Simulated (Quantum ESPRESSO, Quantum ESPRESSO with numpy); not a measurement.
# Band extrema and thermoelectric coefficients of YSb (invented, zincblende type), part 5 of 5

Wanted: the gap, valleys, effective masses and constant-relaxation-time transport of YSb (invented, zincblende type).

Quantum ESPRESSO 7.5; DFT PBE, scalar-relativistic, plane waves, SSSP efficiency pseudopotentials.

So far, gap on the ground-state mesh (eV): step 2 (a first look on a coarse mesh) 1.60; step 3 (relaxation) 1.47. The relaxed cell has a = 6.950 Å (conventional setting).

**7. Effective masses**

Central differences along 13 directions give the curvature at each extremum. Two step lengths are used, which the caption names.

Contents of bands.in:

```
&CONTROL
  verbosity = 'high'
  calculation = 'bands'
  prefix      = 'x'
  outdir      = './tmp'
  pseudo_dir  = './pseudo'
/
&SYSTEM
  nbnd = 21
  ibrav       = 0
  nat         = 2
  ntyp        = 2
  ecutwfc     = 45.0
  ecutrho     = 360.0
  occupations = 'fixed'
/
&ELECTRONS
  diago_full_acc = .true.
  diago_thr_init = 1.0d-9
  conv_thr         = 1.0d-12
  mixing_beta      = 0.7
  electron_maxstep = 100
/
ATOMIC_SPECIES
 Y      88.9058  Y.upf
 Sb    121.7600  Sb.upf
CELL_PARAMETERS angstrom
     0.000000000    3.474765714    3.474765714
     3.474765714    0.000000000    3.474765714
     3.474765714    3.474765714    0.000000000
ATOMIC_POSITIONS crystal
 Y      0.000000000   0.000000000   0.000000000
 Sb     0.250000000   0.250000000   0.250000000
K_POINTS crystal
 106
   0.000000000 -0.500000000 -0.500000000 1
   0.000000000 -0.477878954 -0.477878954 1
   0.022121046 -0.500000000 -0.477878954 1
   0.022121046 -0.477878954 -0.500000000 1
   0.015641941 -0.484358059 -0.468716117 1
  -0.015641941 -0.484358059 -0.500000000 1
   0.015641941 -0.468716117 -0.484358059 1
  -0.015641941 -0.500000000 -0.484358059 1
      [... 98 more points cut here ...]
```

Launch:

```
OMP_NUM_THREADS=1 mpirun -n 4 pw.x -nk 4 -in bands.in > bands.out
```

What it wrote:

```text
[banner, memory and clock lines left out]
Program PWSCF v.7.5

     Atomic positions and unit cell read from directory:
     ./tmp/x.save/

     Message from routine setup:
     using ibrav=0 with symmetry is DISCOURAGED, use correct ibrav instead

     G-vector sticks info

     bravais-lattice index     =            0
     lattice parameter (alat)  =       9.2862  a.u.
     unit-cell volume          =     566.2434 (a.u.)^3
     number of atoms/cell      =            2
     number of atomic types    =            2
     number of electrons       =        26.00
     number of Kohn-Sham states=           21
     kinetic-energy cutoff     =      45.0000  Ry
     charge density cutoff     =     360.0000  Ry
     Exchange-correlation=  SLA  PW   PBX  PBC
                           (   1   4   3   4   0   0   0)

     celldm(1)=   9.286229  celldm(2)=   0.000000  celldm(3)=   0.000000
     celldm(4)=   0.000000  celldm(5)=   0.000000  celldm(6)=   0.000000

     crystal axes: (cart. coord. in units of alat)
               a(1) = (   0.000000   0.707107   0.707107 )
               a(2) = (   0.707107   0.000000   0.707107 )
               a(3) = (   0.707107   0.707107   0.000000 )

     reciprocal axes: (cart. coord. in units 2 pi/alat)
               b(1) = ( -0.707107  0.707107  0.707107 )
               b(2) = (  0.707107 -0.707107  0.707107 )
               b(3) = (  0.707107  0.707107 -0.707107 )

     PseudoPot. # 1 for Y  read from file:
     ./pseudo/Y.upf
     Pseudo is Ultrasoft + core correction, Zval = 11.0
     Using radial grid of  885 points,  6 beta functions with:
                l(1) =   0
                l(2) =   0
                l(3) =   1
                l(4) =   1
                l(5) =   2
                l(6) =   2
     Q(r) pseudized with  6 coefficients,  rinner =    1.200   1.200   1.200
                                                       1.200   1.200

     PseudoPot. # 2 for Sb read from file:
     ./pseudo/Sb.upf
     Pseudo is Ultrasoft + core correction, Zval = 15.0
     Using radial grid of  891 points,  6 beta functions with:
                l(1) =   0
                l(2) =   0
                l(3) =   1
                l(4) =   1
                l(5) =   2
                l(6) =   2
     Q(r) pseudized with  8 coefficients,  rinner =    1.350   1.350   1.350
                                                       1.350   1.350

     atomic species   valence    mass     pseudopotential
     Y                11.00    88.90580     Y ( 1.00)
     Sb               15.00   121.76000     Sb( 1.00)

     24 Sym. Ops. (no inversion) found

   Cartesian axes

     site n.     atom                  positions (alat units)
         1        Y      tau(   1) = (   0.0000000   0.0000000   0.0000000  )
         2        Sb     tau(   2) = (   0.3535534   0.3535534   0.3535534  )

   Crystallographic axes

     site n.     atom                  positions (cryst. coord.)
         1        Y      tau(   1) = (  0.0000000  0.0000000  0.0000000  )
         2        Sb     tau(   2) = (  0.2500000  0.2500000  0.2500000  )

     number of k points=   106
                       cart. coord. in units 2pi/alat
        k(    1) = (  -0.7071068   0.0000000   0.0000000), wk =   0.0188679
        k(    2) = (  -0.6758229  -0.0000000   0.0000000), wk =   0.0188679
        k(    3) = (  -0.7071068   0.0312839   0.0000000), wk =   0.0188679
        k(    4) = (  -0.7071068   0.0000000   0.0312839), wk =   0.0188679
        k(    5) = (  -0.6849857   0.0221210  -0.0000000), wk =   0.0188679
        k(    6) = (  -0.6849857  -0.0221210   0.0000000), wk =   0.0188679
        [...]

                       cryst. coord.
        k(    1) = (   0.0000000  -0.5000000  -0.5000000), wk =   0.0188679
        k(    2) = (  -0.0000000  -0.4778790  -0.4778790), wk =   0.0188679
        k(    3) = (   0.0221210  -0.5000000  -0.4778790), wk =   0.0188679
        k(    4) = (   0.0221210  -0.4778790  -0.5000000), wk =   0.0188679
        k(    5) = (   0.0156419  -0.4843581  -0.4687161), wk =   0.0188679
        k(    6) = (  -0.0156419  -0.4843581  -0.5000000), wk =   0.0188679
        [...]

     Dense  grid:    65427 G-vectors     FFT dimensions: (  60,  60,  60)

     Smooth grid:    23049 G-vectors     FFT dimensions: (  40,  40,  40)

     Dynamical RAM for                 wfc:       0.92 MB

     Dynamical RAM for     wfc (w. buffer):       0.92 MB

     Dynamical RAM for           str. fact:       2.00 MB

     Dynamical RAM for           local pot:       0.00 MB

     Dynamical RAM for          nlocal pot:       1.59 MB

     Dynamical RAM for                qrad:       3.05 MB

     Dynamical RAM for          rho,v,vnew:       7.94 MB

     Dynamical RAM for           G-vectors:       3.92 MB

     Dynamical RAM for          h,s,v(r/c):       0.08 MB

     Dynamical RAM for          <psi|beta>:       0.01 MB

     Dynamical RAM for                 psi:       1.85 MB

     Dynamical RAM for                hpsi:       1.85 MB

     Dynamical RAM for                spsi:       1.85 MB

     Dynamical RAM for      wfcinit/wfcrot:       1.86 MB

     Dynamical RAM for           addusdens:      47.42 MB

     Check: negative core charge=   -0.000004

     The potential is recalculated from file :
     ./tmp/x.save/charge-density

     negative rho (up, down):  4.255E-02 0.000E+00
     Starting wfcs are   22 randomized atomic wfcs

     Band Structure Calculation
     Davidson diagonalization with overlap

     Computing kpt #:     1  of    27 on this pool

     Computing kpt #:     2  of    27 on this pool

     Computing kpt #:     3  of    27 on this pool

     Computing kpt #:     4  of    27 on this pool

     Computing kpt #:     5  of    27 on this pool

     Computing kpt #:     6  of    27 on this pool

     Computing kpt #:     7  of    27 on this pool

     Computing kpt #:     8  of    27 on this pool

     Computing kpt #:     9  of    27 on this pool

     Computing kpt #:    10  of    27 on this pool

     Computing kpt #:    11  of    27 on this pool

     Computing kpt #:    12  of    27 on this pool

     Computing kpt #:    13  of    27 on this pool

     Computing kpt #:    14  of    27 on this pool

     Computing kpt #:    15  of    27 on this pool

     Computing kpt #:    16  of    27 on this pool

[...]
Computing kpt #:    20  of    27 on this pool

     Computing kpt #:    21  of    27 on this pool

     Computing kpt #:    22  of    27 on this pool

     Computing kpt #:    23  of    27 on this pool

     Computing kpt #:    24  of    27 on this pool

     Computing kpt #:    25  of    27 on this pool

     Computing kpt #:    26  of    27 on this pool

     Computing kpt #:    27  of    27 on this pool

     ethr =  1.00E-09,  avg # of iterations = 33.2

     End of band structure calculation

          k =-0.7071 0.0000 0.0000 (  2874 PWs)   bands (ev):

   -37.1494 -21.4821 -21.4821 -21.4773 -21.4632 -21.4616 -17.1440 -17.1184
   -17.1184  -1.9389   3.4276   5.2493   5.2493   6.7178   7.8995   8.6000
     8.7622   8.7622  12.1082  12.7948  14.8462

          k =-0.6758-0.0000 0.0000 (  2890 PWs)   bands (ev):

   -37.1494 -21.4821 -21.4821 -21.4773 -21.4632 -21.4616 -17.1438 -17.1183
   -17.1183  -1.9427   3.4307   5.2455   5.2455   6.7205   7.9179   8.5966
     8.7732   8.7732  12.0825  12.7923  14.8346

          k =-0.7071 0.0313 0.0000 (  2884 PWs)   bands (ev):

   -37.1494 -21.4821 -21.4821 -21.4773 -21.4632 -21.4616 -17.1439 -17.1184
   -17.1184  -1.9389   3.4336   5.2347   5.2477   6.7194   7.9001   8.5794
     8.7659   8.7983  12.1119  12.7956  14.8225

          k =-0.7071 0.0000 0.0313 (  2884 PWs)   bands (ev):

   -37.1494 -21.4821 -21.4821 -21.4773 -21.4632 -21.4616 -17.1439 -17.1184
   -17.1184  -1.9389   3.4336   5.2347   5.2477   6.7194   7.9001   8.5794
     8.7659   8.7983  12.1119  12.7956  14.8225

     [... levels at further points cut ...]
          k =-0.6710-0.0361-0.0361 (  2899 PWs)   bands (ev):

   -37.1494 -21.4822 -21.4821 -21.4773 -21.4632 -21.4617 -17.1436 -17.1186
   -17.1181  -1.9439   3.4478   5.2056   5.2408   6.7275   7.9234   8.5494
     8.8217   8.8290  12.0841  12.7929  14.7630

     XML data file, pseudopotentials, collected wavefunctions
```

Run time: 6.5 s. Hardware: 4 MPI ranks of AMD EPYC 9R45 (Zen 5), shared host; peak memory 0.12 GiB.

This step gave:

| Item | Value |
| --- | --- |
| gap | 1.468 eV |
| least direct gap at the extrema | 1.468 eV |

Principal masses from central differences at 0.008 and 0.03 1/Å; none where several bands meet, where no mass tensor could be fitted or where the gap at the point is too small for a parabola; 0.04 and 0.08 1/Å away from Γ, extrapolated to zero step, since the plane-wave count jumps with k. Band extrema:

| band | point | k1 | k2 | k3 | valleys in the zone | degeneracy | E - E_VBM (eV) | direct gap there (eV) | m1 (m_e) | m2 (m_e) | m3 (m_e) | DOS mass of one valley (m_e) | conductivity mass (m_e) | non-parabolicity (1/eV) |
| --- | --- | --- | --- | --- | --- | --- | --- | --- | --- | --- | --- | --- | --- | --- |
| conduction | X | 0 | -0.5 | -0.5 | 3 | 1 | 1.468 | 1.468 | 2.24 | 3.67 | 3.67 | 3.12 | 3.03 | - |
| valence | X | 0 | -0.5 | -0.5 | 3 | 2 | 0 | 1.468 | - | - | - | - | - | - |

Cartesian directions of the cell. Directional masses, by row:

| band | point | branch from the edge | offset from the edge (eV) | m along 100 (m_e) | m along 010 (m_e) | m along 001 (m_e) | m along 110 (m_e) | m along 101 (m_e) | m along 011 (m_e) | m along 111 (m_e) |
| --- | --- | --- | --- | --- | --- | --- | --- | --- | --- | --- |
| conduction | X | 1 | 0 | 2.25 | 3.68 | 3.68 | 2.78 | 2.78 | 3.68 | 3.02 |
| valence | X | 1 | 0 | 1.61 | 3.84 | 3.84 | 2.27 | 2.27 | 4.54 | 2.83 |
| valence | X | 2 | 0 | 1.61 | 0.416 | 0.416 | 0.662 | 0.662 | 0.409 | 0.545 |

Band alignment, in eV, zero at the valence-band maximum:

|  | energy (eV) |
| --- | --- |
| conduction X | 1.47 |
| valence X | 0.00 |
| valence X | 0.00 |

The refined gap is 1.468 eV, within a few meV of the value on the ground-state mesh. Spin–orbit coupling is left out, and with these heavy atoms it can move the edges and change the masses.

**8. Boltzmann transport at constant relaxation time**

Boltzmann transport with one relaxation time: doping only moves the chemical potential, and τ drops out of the Seebeck and Hall coefficients.

This step: DFT PBE, scalar-relativistic, plane waves, SSSP efficiency pseudopotentials (Quantum ESPRESSO with numpy post-processing).

Numbers from this step:

* hole density-of-states mass at 300 K: 8.49 m_e, all valleys
* electron density-of-states mass at 300 K: 5.04 m_e, all valleys; rough where light
* gap used: 1.468 eV

Rigid bands, constant relaxation time; rows that the mesh does not resolve are left out; x, y and z agree. Transport, by row, the first 40 of 48 rows:

| T (K) | doping (cm^-3, + holes) | mu - E_VBM (eV) | S x (uV/K) | sigma/tau x (1/(Ω m s)) | kappa_e/tau x (W/(m K s)) | S² sigma/tau x (W/(m K² s)) | R_H, B along z (cm³/C) | Lorenz number (1e-8 V²/K²) | conductivity mass (m_e) | minority/majority carriers | mean S with tau ~ 1/DOS (uV/K) |
| --- | --- | --- | --- | --- | --- | --- | --- | --- | --- | --- | --- |
| 300 | -1.00e21 | 1.536 | -128.7 | 1.95e19 | 1.11e14 | 3.22e11 | -0.00416 | 1.91 | 1.45 | 9.90e-27 | -118.7 |
| 300 | -3.00e20 | 1.48 | -224.1 | 5.35e18 | 3.02e13 | 2.69e11 | -0.0148 | 1.88 | 1.58 | 2.80e-25 | -198.4 |
| 300 | -1.00e20 | 1.445 | -315.9 | 1.72e18 | 9.66e12 | 1.72e11 | -0.0455 | 1.87 | 1.64 | 3.30e-24 | -285.6 |
| 300 | -3.00e19 | 1.411 | -418.7 | 5.10e17 | 2.85e12 | 8.94e10 | -0.153 | 1.86 | 1.66 | 4.00e-23 | -386.7 |
| 300 | -1.00e19 | 1.382 | -513 | 1.69e17 | 9.45e11 | 4.46e10 | -0.461 | 1.86 | 1.66 | 3.70e-22 | -480.6 |
| 300 | -3.00e18 | 1.351 | -616.7 | 5.07e16 | 2.83e11 | 1.93e10 | -1.54 | 1.86 | 1.67 | 4.20e-21 | -584.1 |
| 300 | -1.00e18 | 1.323 | -711.3 | 1.69e16 | 9.43e10 | 8.55e9 | -4.61 | 1.86 | 1.67 | 3.80e-20 | -678.7 |
| 300 | -1.00e17 | 1.263 | -909.7 | 1.69e15 | 9.43e9 | 1.40e9 | -46.1 | 1.86 | 1.67 | 3.80e-18 | -877.1 |
| 300 | 1.00e17 | 0.2258 | 961.6 | 9.60e14 | 4.77e9 | 8.88e8 | 117 | 1.66 | 2.93 | 3.80e-18 | 895.7 |
| 300 | 1.00e18 | 0.1662 | 763.2 | 9.60e15 | 4.77e10 | 5.59e9 | 11.7 | 1.66 | 2.94 | 3.80e-20 | 697.3 |
| 300 | 3.00e18 | 0.1378 | 668.5 | 2.88e16 | 1.43e11 | 1.29e10 | 3.9 | 1.66 | 2.94 | 4.20e-21 | 602.7 |
| 300 | 1.00e19 | 0.1066 | 564.9 | 9.59e16 | 4.77e11 | 3.06e10 | 1.17 | 1.66 | 2.94 | 3.80e-22 | 499.1 |
| 300 | 3.00e19 | 0.0779 | 470.6 | 2.87e17 | 1.43e12 | 6.36e10 | 0.39 | 1.66 | 2.94 | 4.10e-23 | 405 |
| 300 | 1.00e20 | 0.046 | 368.2 | 9.50e17 | 4.75e12 | 1.29e11 | 0.118 | 1.67 | 2.97 | 3.60e-24 | 303.1 |
| 300 | 3.00e20 | 0.0152 | 277 | 2.79e18 | 1.41e13 | 2.14e11 | 0.0395 | 1.68 | 3.03 | 3.70e-25 | 213.6 |
| 300 | 1.00e21 | -0.0235 | 183.9 | 8.71e18 | 4.50e13 | 2.95e11 | 0.0122 | 1.72 | 3.24 | 2.50e-26 | 127.5 |
| 600 | -1.00e21 | 1.514 | -180.7 | 2.01e19 | 1.92e14 | 6.56e11 | -0.00385 | 1.59 | 1.4 | 3.90e-13 | -179.7 |
| 600 | -3.00e20 | 1.431 | -284.8 | 5.84e18 | 5.38e13 | 4.74e11 | -0.0133 | 1.54 | 1.45 | 6.50e-12 | -277.5 |
| 600 | -1.00e20 | 1.369 | -379.5 | 1.93e18 | 1.76e13 | 2.77e11 | -0.0405 | 1.52 | 1.46 | 6.50e-11 | -370 |
| 600 | -3.00e19 | 1.305 | -483.3 | 5.76e17 | 5.24e12 | 1.34e11 | -0.136 | 1.52 | 1.47 | 7.50e-10 | -473 |
| 600 | -1.00e19 | 1.247 | -578 | 1.92e17 | 1.74e12 | 6.40e10 | -0.407 | 1.52 | 1.47 | 6.80e-9 | -567.4 |
| 600 | -3.00e18 | 1.185 | -681.7 | 5.74e16 | 5.23e11 | 2.67e10 | -1.36 | 1.52 | 1.47 | 7.60e-8 | -671.1 |
| 600 | -1.00e18 | 1.128 | -776.4 | 1.92e16 | 1.74e11 | 1.15e10 | -4.08 | 1.52 | 1.47 | 6.80e-7 | -765.7 |
| 600 | -1.00e17 | 1.009 | -974.8 | 1.92e15 | 1.77e10 | 1.82e9 | -40.7 | 1.54 | 1.47 | 6.80e-5 | -964.1 |
| 600 | 1.00e17 | 0.5131 | 1045 | 7.33e14 | 6.60e9 | 8.00e8 | 140 | 1.5 | 3.85 | 6.80e-5 | 1003 |
| 600 | 1.00e18 | 0.394 | 846.7 | 7.32e15 | 5.97e10 | 5.25e9 | 14.1 | 1.36 | 3.85 | 6.80e-7 | 806.1 |
| 600 | 3.00e18 | 0.3372 | 752 | 2.20e16 | 1.79e11 | 1.24e10 | 4.69 | 1.36 | 3.85 | 7.60e-8 | 711.5 |
| 600 | 1.00e19 | 0.2749 | 648.3 | 7.32e16 | 5.96e11 | 3.08e10 | 1.41 | 1.36 | 3.85 | 6.80e-9 | 607.8 |
| 600 | 3.00e19 | 0.2179 | 553.7 | 2.20e17 | 1.79e12 | 6.73e10 | 0.469 | 1.36 | 3.85 | 7.60e-10 | 513.4 |
| 600 | 1.00e20 | 0.1551 | 450.2 | 7.29e17 | 5.95e12 | 1.48e11 | 0.141 | 1.36 | 3.86 | 6.70e-11 | 410.4 |
| 600 | 3.00e20 | 0.0968 | 356.3 | 2.17e18 | 1.78e13 | 2.75e11 | 0.0473 | 1.37 | 3.9 | 7.30e-12 | 317.8 |
| 600 | 1.00e21 | 0.0292 | 254.9 | 7.01e18 | 5.88e13 | 4.56e11 | 0.0145 | 1.4 | 4.02 | 5.90e-13 | 221.2 |
| 900 | -1.00e21 | 1.481 | -208.8 | 2.02e19 | 2.59e14 | 8.79e11 | -0.00357 | 1.43 | 1.4 | 1.90e-8 | -211.3 |
| 900 | -3.00e20 | 1.368 | -313.9 | 5.98e18 | 7.40e13 | 5.89e11 | -0.0123 | 1.38 | 1.41 | 2.70e-7 | -313.9 |
| 900 | -1.00e20 | 1.278 | -409 | 1.98e18 | 2.43e13 | 3.32e11 | -0.0372 | 1.36 | 1.42 | 2.60e-6 | -408.1 |
| 900 | -3.00e19 | 1.183 | -512.9 | 5.94e17 | 7.28e12 | 1.56e11 | -0.124 | 1.36 | 1.42 | 3.00e-5 | -511.7 |
| 900 | -1.00e19 | 1.097 | -607.5 | 1.98e17 | 2.48e12 | 7.31e10 | -0.373 | 1.39 | 1.42 | 2.70e-4 | -606.2 |
| 900 | -3.00e18 | 1.004 | -709.2 | 5.96e16 | 9.32e11 | 3.00e10 | -1.24 | 1.74 | 1.42 | 0.003 | -709.2 |
| 900 | -1.00e18 | 0.9202 | -787.6 | 2.05e16 | 8.46e11 | 1.27e10 | -3.54 | 4.59 | 1.41 | 0.026 | -797.6 |
| 900 | -1.00e17 | 0.8016 | -638.4 | 5.17e15 | 2.42e12 | 2.11e9 | -9.31 | 52.1 | - | 0.55 | -836.7 |

Mean of the diagonal. Table of Seebeck coefficient by p-type doping:

| p-type doping (cm^-3) | 300 K (μV/K) | 600 K (μV/K) | 900 K (μV/K) |
| --- | --- | --- | --- |
| 1.0e17 | 962 | 1045 | -256 |
| 1.0e18 | 763 | 847 | 734 |
| 3.0e18 | 668 | 752 | 774 |
| 1.0e19 | 565 | 648 | 688 |
| 3.0e19 | 471 | 554 | 594 |
| 1.0e20 | 368 | 450 | 491 |
| 3.0e20 | 277 | 356 | 397 |
| 1.0e21 | 184 | 255 | 294 |

The density of states has structure finer than the step of the table below, so its rows give means over 0.2 eV, whole bins alone (the curve runs from -1.5 to 2.96 eV). Peaks (eV: height): -0.42: 7.80, -0.28: 7.17, 2.68: 8.36.

Density of states against energy, zero at the valence-band maximum; means over each step:

energy (eV), density of states (states/eV/cell) and a bar:
```
     -1.4       4.69 #####################
     -1.2       1.48 #######
     -1.0       1.00 ####
     -0.8       1.81 ########
     -0.6       2.65 ############
     -0.4       6.31 ############################
     -0.2       6.84 ##############################
      0.0       1.94 #########
      0.2       0.00 
      0.4       0.00 
      0.6       0.00 
      0.8       0.00 
      1.0       0.00 
      1.2       0.00 
      1.4       0.13 #
      1.6       1.65 #######
      1.8       1.54 #######
      2.0       1.49 #######
      2.2       1.58 #######
      2.4       2.04 #########
      2.6       3.33 ###############
      2.8       5.50 ########################
```

Settings: bands on 16×16×16 points, 940 star functions (5 a point), sums on 99×99×99; no shift of the gap.

The thermal density-of-states mass of electrons, 5.0 mₑ, differs from 6.5 mₑ from the curvature and the valley count: the parabola holds only over less than kT, as along a flat, narrow band, or the sum near the edge is coarse.

**9. Results**

```
gap                                                      : 1.468 eV, direct
valence-band maximum                                     : X
conduction-band minimum                                  : X
electron masses (mₑ)                                     : 2.24, 3.67, 3.67
electron valleys                                         : 3
hole valleys                                             : 3
hole masses along [100], from the top branch down (mₑ)   : 1.61, 1.61
hole masses along [111], from the top branch down (mₑ)   : 2.83, 0.545
Seebeck coefficient at 300 K, n-type 1e19 cm⁻³ (x, y, z) : -513, -513, -513 µV/K
Seebeck coefficient at 300 K, p-type 1e19 cm⁻³ (x, y, z) : 565, 565, 565 µV/K
```

YSb (invented, zincblende type) has a direct gap of 1.47 eV at this level, from X to X, with conductivity masses of 3.0 mₑ (from the curvature) for electrons and 2.9 mₑ (thermal average) for holes. The thermal electron mass at 300 K is 1.7 mₑ, far from the curvature value, so the band is not a simple parabola over kT or further valleys take part. The conduction valley is anisotropic: its heaviest mass is 1.6 times its lightest. The valence top is 2-fold degenerate, so holes have several branches whose masses depend on direction. At 1e20 cm⁻³ and 300 K the power factor over τ is larger for electrons, by a factor of 1.3; equal relaxation times are assumed, which favours heavy bands. At low doping and high temperature, carriers excited across this gap cut the Seebeck coefficient and raise the Lorenz number. Between 1e17 and 1e18 cm⁻³ the Seebeck coefficient of holes falls by 198 µV/K, the (k/e) ln 10 = 198 µV/K a decade of a non-degenerate gas. Semilocal functionals usually give gaps that are too small, and light masses that are too light along with them. Spin–orbit coupling is left out, which can shift and split bands of the heavier elements. The structure was built on a prototype and is not known to exist; its stability against other structures was not tested.

[Launcher and loader lines and one remark on files are left out of these logs.]

[Logs are printed without paths, hosts, clocks, repeated set-up lines and the standing remarks that a program may print on its own settings, such as how far it seeks lower states.]

[Hosts, paths, dates, database ids (printed as entryN), source tags and the programs' standing remarks are cut or masked in the printed files.]
